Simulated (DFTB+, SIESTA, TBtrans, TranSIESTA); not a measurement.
**Green-function transport: 1,4-benzenediamine between two Au chains**

A study of how the conductance of 1,4-benzenediamine between two Au chains changes with the level of theory. The current runs along the third cell vector; the first and last atoms are layers of the leads.

Program: SIESTA 5.4.2, TranSIESTA 5.4.2, TBtrans 5.4.2, DFTB+ 25.1 and DFTB+ 25.1, with a numpy script. Level of theory: PBE, numerical atomic orbitals (DZP), PseudoDojo norm-conserving files converted to PSML; other levels are named step by step, in the first sound run; inputs show where later runs differ. Results are calculated unless marked as measured.

## 1. The structure

The cell holds 26 atoms: 10 Au, 8 H, 2 N and 6 C. Cell: a = 10.798 Å, b = 9.419 Å, c = 32.194 Å, α = 90.0°, β = 90.0°, γ = 90.0°. Regions: left electrode layer, 3 atoms (3 Au); scattering region, 20 atoms (4 Au, 8 H, 2 N and 6 C); right electrode layer, 3 atoms (3 Au). Vacuum lies along a and b. The structure's axis is c.

Structure file:

```xyz
26
Lattice="10.7977 0.0000 0.0000 0.0000 9.4195 0.0000 0.0000 0.0000 32.1943" Properties=species:S:1:pos:R:3
Au    5.3989    4.7097    1.3000
Au    5.3989    4.7097    3.9000
Au    5.3989    4.7097    6.5000
Au    5.3989    4.7097    9.1000
Au    5.3989    4.7097   11.7000
H     4.5558    3.2500   13.1843
H     6.2419    3.2500   13.1843
N     5.3989    3.7424   13.4619
C     5.3989    4.1468   14.8014
H     7.5477    4.2743   14.9506
H     3.2500    4.2743   14.9506
C     6.5977    4.4510   15.4470
C     4.2000    4.4510   15.4470
C     6.5977    4.9685   16.7473
C     4.2000    4.9685   16.7473
H     7.5477    5.1452   17.2437
H     3.2500    5.1452   17.2437
C     5.3989    5.2727   17.3929
N     5.3989    5.6771   18.7324
H     6.2419    6.1695   19.0100
H     4.5558    6.1695   19.0100
Au    5.3989    4.7097   20.4943
Au    5.3989    4.7097   23.0943
Au    5.3989    4.7097   25.6943
Au    5.3989    4.7097   28.2943
Au    5.3989    4.7097   30.8943
```

## 2. The electrode

First the electrode alone: a periodic run of one principal layer, saved for the self-energies. Its Fermi level is the reference for all that follows.

ELEC.fdf

```
SystemLabel ELEC
NumberOfAtoms 3
NumberOfSpecies 4
%block ChemicalSpeciesLabel
  1 79 Au
  2 1 H
  3 7 N
  4 6 C
%endblock ChemicalSpeciesLabel
LatticeConstant 1.0 Ang
%block LatticeVectors
  10.797709 0.000000 0.000000
  0.000000 9.419492 0.000000
  0.000000 0.000000 7.800000
%endblock LatticeVectors
AtomicCoordinatesFormat Ang
%block AtomicCoordinatesAndAtomicSpecies
  5.398854 4.709746 1.300000 1
  5.398854 4.709746 3.900000 1
  5.398854 4.709746 6.500000 1
%endblock AtomicCoordinatesAndAtomicSpecies
XC.Functional GGA
XC.Authors PBE
PAO.BasisSize DZP
PAO.EnergyShift 0.01 Ry
PAO.SplitNorm 0.15
Mesh.Cutoff 300 Ry
ElectronicTemperature 300 K
Spin non-polarized
MaxSCFIterations 200
SCF.MustConverge true
SCF.DM.Tolerance 0.0001
SCF.H.Tolerance 0.001 eV
SCF.Mixer.Method Pulay
SCF.Mixer.Weight 0.1
SCF.Mixer.History 10
WriteMullikenPop 1
%block kgrid.MonkhorstPack
  1 0 0 0.0
  0 1 0 0.0
  0 0 40 0.0
%endblock kgrid.MonkhorstPack
Diag.ParallelOverK true
TS.HS.Save true
```

The run is started by

```
> OMP_NUM_THREADS=1 siesta ELEC.fdf > dzp.lead.out
```

Output:

```text
[set-up: chosen lines alone; mixer, timer, moment and ruler lines and repeats of a warning are left out throughout]
                           *  WELCOME TO SIESTA  *
reinit: Reading from file ELEC.fdf
reinit: System Label: ELEC
Semicore shell(s) with  8 electrons included in the valence for Au
%block PAO.Basis                 # Define Basis set
# WARNING: This information might be incomplete!
Au                    5                    # Species label, number of l-shells
 n=5   0   1                         # n, l, Nzeta
   2.437
   1.000
 n=6   0   2                         # n, l, Nzeta
   6.130      4.444
   1.000      1.000
 n=5   1   1                         # n, l, Nzeta
   2.867
   1.000
 n=6   1   1                         # n, l, Nzeta
   6.130
   1.000
 n=5   2   2                         # n, l, Nzeta
   4.668      3.122
   1.000      1.000
H                     1                    # Species label, number of l-shells
 n=1   0   2 P   1                   # n, l, Nzeta, Polarization, NzetaPol
   5.233      3.529
   1.000      1.000
N                     2                    # Species label, number of l-shells
 n=2   0   2                         # n, l, Nzeta
   3.944      2.617
   1.000      1.000
 n=2   1   2 P   1                   # n, l, Nzeta, Polarization, NzetaPol
   4.781      3.167
   1.000      1.000
C                     2                    # Species label, number of l-shells
 n=2   0   2                         # n, l, Nzeta
   4.484      3.048
   1.000      1.000
 n=2   1   2 P   1                   # n, l, Nzeta, Polarization, NzetaPol
   5.436      3.692
   1.000      1.000
%endblock PAO.Basis
siesta: System type = chain
initatomlists: Number of atoms, orbitals, and projectors:      3    57    75
redata: Spin configuration                          = none
redata: Mesh Cutoff                                 =   300.0000 Ry
redata: Max. number of SCF Iter                     =      200
Total number of electrons:    57.000000
siesta: k-grid: Number of k-points = 21
Attempting to read DM from file... Failed...
InitMesh: MESH = 120 x 100 x 90 = 1080000
InitMesh: Mesh cutoff (required, used) =   300.000   311.492 Ry
[...]
iscf     Eharris(eV)        E_KS(eV)     FreeEng(eV)     dDmax    Ef(eV) dHmax(eV)
   scf:    1   -12036.651629   -12069.792894   -12069.800401  2.848394 -1.172459 18.762948
   scf:    2   -12085.590854   -12078.173677   -12078.185111  0.502001 -2.382162 13.290154
   scf:    3   -12088.146898   -12086.633209   -12086.641823  1.531210 -5.385075  0.908963
   scf:    4   -12086.679457   -12086.686547   -12086.702417  0.134633 -5.154127  0.358913
   scf:    5   -12086.692959   -12086.690989   -12086.706364  0.034736 -5.268916  0.045744
   scf:    6   -12086.690939   -12086.690964   -12086.706364  0.000476 -5.272088  0.051555
   scf:    7   -12086.690543   -12086.690839   -12086.706532  0.008848 -5.261344  0.012942
   scf:    8   -12086.690919   -12086.690881   -12086.706540  0.001235 -5.263783  0.003790
mix: Pulay -- inversion failed, > SVD [rank/size] 4 / 7
   scf:    9   -12086.690893   -12086.690887   -12086.706540  0.000171 -5.264078  0.002329
   scf:   10   -12086.690889   -12086.690888   -12086.706540  0.000036 -5.264140  0.002064
   scf:   11   -12086.690890   -12086.690889   -12086.706540  0.000036 -5.264202  0.001791
   scf:   12   -12086.690897   -12086.690893   -12086.706540  0.000115 -5.264358  0.000946
   scf:   13   -12086.690900   -12086.690897   -12086.706540  0.000124 -5.264607  0.000011
   scf:   14   -12086.690896   -12086.690897   -12086.706540  0.000001 -5.264606  0.000007
SCF Convergence by DM+H criterion
max |DM_out - DM_in|         :     0.0000005212
max |H_out - H_in|      (eV) :     0.0000069409
SCF cycle converged after 14 iterations
[...]
siesta: E_KS(eV) =           -12086.6909
[...]
Max    0.000000    constrained
[...]
siesta: Final energy (eV):
siesta:  Band Struct. =   -1938.029722
siesta:       Kinetic =    3495.395976
siesta:       Hartree =    9239.232310
siesta:         Edftu =       0.000000
siesta:       Eso     =       0.000000
siesta:    Ext. field =       0.000000
siesta:         Exch. =   -2005.525228
siesta:         Corr. =    -120.420133
siesta:     Bulk bias =       0.000000
siesta:   Exch.-corr. =   -2125.945361
siesta:  Ion-electron =  -22387.128412
siesta:       Ion-ion =    -308.245409
siesta:       Ekinion =       0.000000
siesta: D3 dispersion =       0.000000
siesta:         Total =  -12086.690897
siesta:         Fermi =      -5.264606
[...]
WARNING: BASIS_ENTHALPY and BASIS_HARRIS_ENTHALPY files are deprecated. They will be removed in future releases.
[...]
Mulliken Atomic Populations:
Atom #   charge [q] valence [e]  Species
     1    -0.000000   19.000000  Au
     2    -0.000000   19.000000  Au
     3     0.000000   19.000000  Au
--------------------
 Total     0.000000
[...]
InitMesh               1       0.023       0.023     0.15
[...]
Job completed
Job completed
```

It took 16 s on 1 MPI rank of Intel Xeon 6975P-C (Granite Rapids), shared host; peak memory 0.32 GiB.

This step gave:

```yaml
free_energy: -12086.7065 eV
fermi_energy: -5.265 eV
orbitals: 57
largest_coupling_past_the_next_principal_layer: 0 eV
```

SIESTA lists orbital radii in bohr. The longest on the lead's atoms, 6.13 bohr, is 3.24 Å, so two such orbitals overlap up to 6.49 Å; the nearest atoms of layers two apart are 10.40 Å apart. The projectors of the pseudopotentials let the Hamiltonian reach a little farther than the overlap.

A principal layer may touch only the next one. The stored Hamiltonian has no element past the next layer.

(Part 1 of 4 ends here.)

[Logs are printed without paths, hosts, clocks, repeated set-up lines and the standing remarks that a program may print on its own settings, such as how far it seeks lower states.]

[Hosts, paths, dates, database ids (printed as entryN), source tags and the programs' standing remarks are cut or masked in the printed files.]

[The hand estimate by Mott's formula is printed only where it lies within 25 % of the full integral.]
